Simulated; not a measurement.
# Simulated STM of Pt(533), part 2 of 2

Wanted: filled- and empty-state images of Pt(533).

Plane-wave DFT, r2SCAN, built-in PAW (the session's first sound run).

So far, work function, upper face (eV): step 2 (relaxing the slab) 5.69.

## (3) Band densities for the images (continued)

Band density in the ca plane at fractional y = 0.705, with atoms of Pt within 0.2 Å of it.

Ten steps, logarithmic in the rise over the least value, from '0' (0.00 Å⁻³) to '9' (0.35 Å⁻³), each cell a mean:
```
00000000000013589999831222138999975310000000
00000000000013589999732333237999975310000000
00000000000012467887525767525788764210000000
00000000000001344665237999732465543210000000
00000000000001122222137999741222332100000000
00000000000001223332137999741233332100000000
00000000000002345675337989732566543210000000
00000000000012467887525666525788764210000000
```
Columns run along c (16.0 Å, from fractional 0.14 to 0.84 of the cell), rows up along a (2.8 Å). Atoms in or near the plane, at fractional coordinates: Pt at (0.42, 0.86), Pt at (0.52, 0.34), Pt at (0.62, 0.85).

Band density in the ca plane at fractional y = 0.705, with atoms of Pt within 0.2 Å of it.

Values in units of 1e-1 Å⁻³, 5 rows by 16 columns, each cell a mean:
```
0.0 0.0 0.0 0.0 0.1 2.1 6.1 2.6 0.2 0.2 4.9 6.6 1.4 0.1 0.0 0.0
0.0 0.0 0.0 0.0 0.1 1.1 3.8 1.1 1.5 1.2 2.1 3.7 0.8 0.0 0.0 0.0
0.0 0.0 0.0 0.0 0.0 0.2 0.7 0.3 4.6 3.6 0.4 0.8 0.3 0.0 0.0 0.0
0.0 0.0 0.0 0.0 0.0 0.2 0.6 0.3 4.7 3.7 0.3 0.6 0.3 0.0 0.0 0.0
0.0 0.0 0.0 0.0 0.1 0.9 3.4 0.9 1.9 1.6 1.6 3.2 0.7 0.0 0.0 0.0
```
Columns run along c (16.0 Å, from fractional 0.14 to 0.84 of the cell), rows up along a (2.8 Å). Atoms in or near the plane, at fractional coordinates: Pt at (0.42, 0.86), Pt at (0.52, 0.34), Pt at (0.62, 0.85).

By hand: a state at energy E under a flat barrier decays with κ = 0.512 √(barrier in eV) Å⁻¹. For the window at +0.05 V the mean barrier is 5.71 − (+0.03) = 5.68 eV, so κ = 1.22 Å⁻¹ for states at the zone centre; the fit gives 1.29 Å⁻¹. It is larger, as for states with momentum along the surface, which decay faster.

Over the biases and setpoints the corrugation runs from 0.93 to 1.4 Å.

## (4) The same run with other settings

A run with a changed input: it repeats the earlier run that gave the images with kpoints.mp_grid.grid from [22, 8, 1] to [6, 2, 1]; its output block differs too.

The input, input.yaml:

```yaml
crystal:
  lattice:
    - [2.77185858, 0.0, 0.0]
    - [-1.38592929, 9.08814613, 0.0]
    - [0.0, 0.0, 22.977943957]
  atoms:
    - { symbol: Pt, position: [0.11627907, 0.23255814, 0.3699199552] }
    - { symbol: Pt, position: [0.488372095, 0.97674419, 0.3959359642] }
    - { symbol: Pt, position: [0.860465115, 0.72093023, 0.4219519731] }
    - { symbol: Pt, position: [0.2359545118, 0.469756038, 0.4361695167] }
    - { symbol: Pt, position: [0.6166070909, 0.2315072871, 0.4756402259] }
    - { symbol: Pt, position: [0.9831346196, 0.9657252766, 0.4994914385] }
    - { symbol: Pt, position: [0.344813541, 0.6926983747, 0.5224202788] }
    - { symbol: Pt, position: [0.7236955834, 0.4517203812, 0.5629260298] }
    - { symbol: Pt, position: [0.1003146698, 0.2034837614, 0.5818711336] }
    - { symbol: Pt, position: [0.476514243, 0.9545361954, 0.6034257877] }
    - { symbol: Pt, position: [0.85139852, 0.7048567312, 0.6229738295] }
kpoints:
  mp_grid: { grid: [6, 2, 1] }
hamiltonian:
  xc: r2scan
scf:
  occupations: { method: fermi_dirac, width: 0.05 }
  convergence: { dr2_threshold: 1.0e-09 }
  n_extra_bands: 23
efield:
  axis: 3
  dipole_correction: true
  ramp_position: 0.97
  ramp_width: 0.06
output:
  band_densities: [{ e_range: [-0.4, 0] }, { e_range: [0, 0.4] }]
  write_potential: true
  write_density: true
  volumetric_format: npy
```

On the command line:

```sh
$ dft run input.yaml --threads 4 --pin off --max-ram 12288MiB --backend cpu --events-out ev --progress --plain --runs-dir out
```

It took 87 s on 4 threads of Arm Neoverse V1, shared host; peak memory 2.9 GiB; 5.7 min of CPU time.

| quantity | this run | earlier run | difference |
| --- | --- | --- | --- |
| work function, upper face (eV) | 5.730 | 5.710 | 0.021 |
| dipole along the normal (e·Å) | -0.001380 | -5.63e-4 | -8.2e-4 |
| decay constant at -0.4 V (Å⁻¹) | 1.382 | 1.361 | 0.020 |
| decay constant at +0.4 V (Å⁻¹) | 1.280 | 1.285 | -0.0052 |
| corrugation at +0.4 V, setpoint from 2.5 Å (Å) | 0.9620 | 1.398 | -0.44 |

What moves beyond 0.01 in its unit (for the dipole 0.5 % and 5e-5 e·Å, for corrugations under 0.1 Å a tenth of their size): corrugation at +0.4 V, setpoint from 2.5 Å (-0.436 Å), dipole along the normal (-0.000817 e·Å), work function, upper face (+0.0205 eV) and decay constant at -0.4 V (+0.0202 Å⁻¹).

The change shows in the results, which are not taken further.

## (5) A changed input

An input spoilt on purpose, to show how the run answers: it repeats the earlier run that gave the images with efield.axis from 3 to 0, and scf.max_iter set to 50; its output block differs too.

input.yaml, as its differences from that of step 4:

```diff
@@ -18,3 +18,3 @@
 kpoints:
-  mp_grid: { grid: [6, 2, 1] }
+  mp_grid: { grid: [22, 8, 1] }
 hamiltonian:
@@ -25,4 +25,5 @@
   n_extra_bands: 23
+  max_iter: 50
 efield:
-  axis: 3
+  axis: 0
   dipole_correction: true
```

Wall time 0.02 s (4 threads); peak memory 0.031 GiB.

The input was rejected at the start.

The program's message: “Error: invalid value for `efield.axis`: must be in [1, 3]; got 0”

The fault put into the input: an axis of 0, outside the range 1 to 3.

## (6) Summary of results

```
work function                                                        : 5.71 eV
filled states, sample bias -0.05 V, setpoint the mean density at 4 Å : corrugation 1.4 Å, highest over Pt
filled states, sample bias -0.4 V, setpoint the mean density at 4 Å  : corrugation 1.2 Å, highest over Pt
filled states, sample bias -1.2 V, setpoint the mean density at 4 Å  : corrugation 1.2 Å, highest over Pt
empty states, sample bias +0.05 V, setpoint the mean density at 4 Å  : corrugation 1.3 Å, highest over Pt
empty states, sample bias +0.4 V, setpoint the mean density at 2.5 Å : corrugation 1.4 Å, highest over Pt
empty states, sample bias +0.4 V, setpoint the mean density at 4 Å   : corrugation 0.98 Å, highest over Pt
empty states, sample bias +1.2 V, setpoint the mean density at 2.5 Å : corrugation 1.3 Å, highest over Pt
empty states, sample bias +1.2 V, setpoint the mean density at 4 Å   : corrugation 0.93 Å, highest over Pt
```

The bright spots lie over Pt in the filled states and over Pt in the empty states, with corrugations from 0.93 to 1.4 Å. Between 3 and 5 Å the density falls as exp(−2κz) with κ from 1.22 to 1.38 Å⁻¹, so the current drops by a factor of 11 to 16 per ångström. On this stepped face the corrugation is mostly the profile of the step. Windows of 0.1 eV or less hold few states of the mesh, so their images are sensitive to sampling. The Tersoff-Hamann model takes an s-wave tip and leaves out forces between tip and sample. Images nearer than 3 Å are at the edge of what it can describe. The in-plane cell was held at the value typed in, not relaxed. Spin-orbit coupling is left out, which matters for the bands of elements this heavy.

[Logs are printed without paths, hosts, clocks, repeated set-up lines and the standing remarks that a program may print on its own settings, such as how far it seeks lower states.]

[Hosts, paths, dates, database ids (printed as entryN), source tags and the programs' standing remarks are cut or masked in the printed files.]
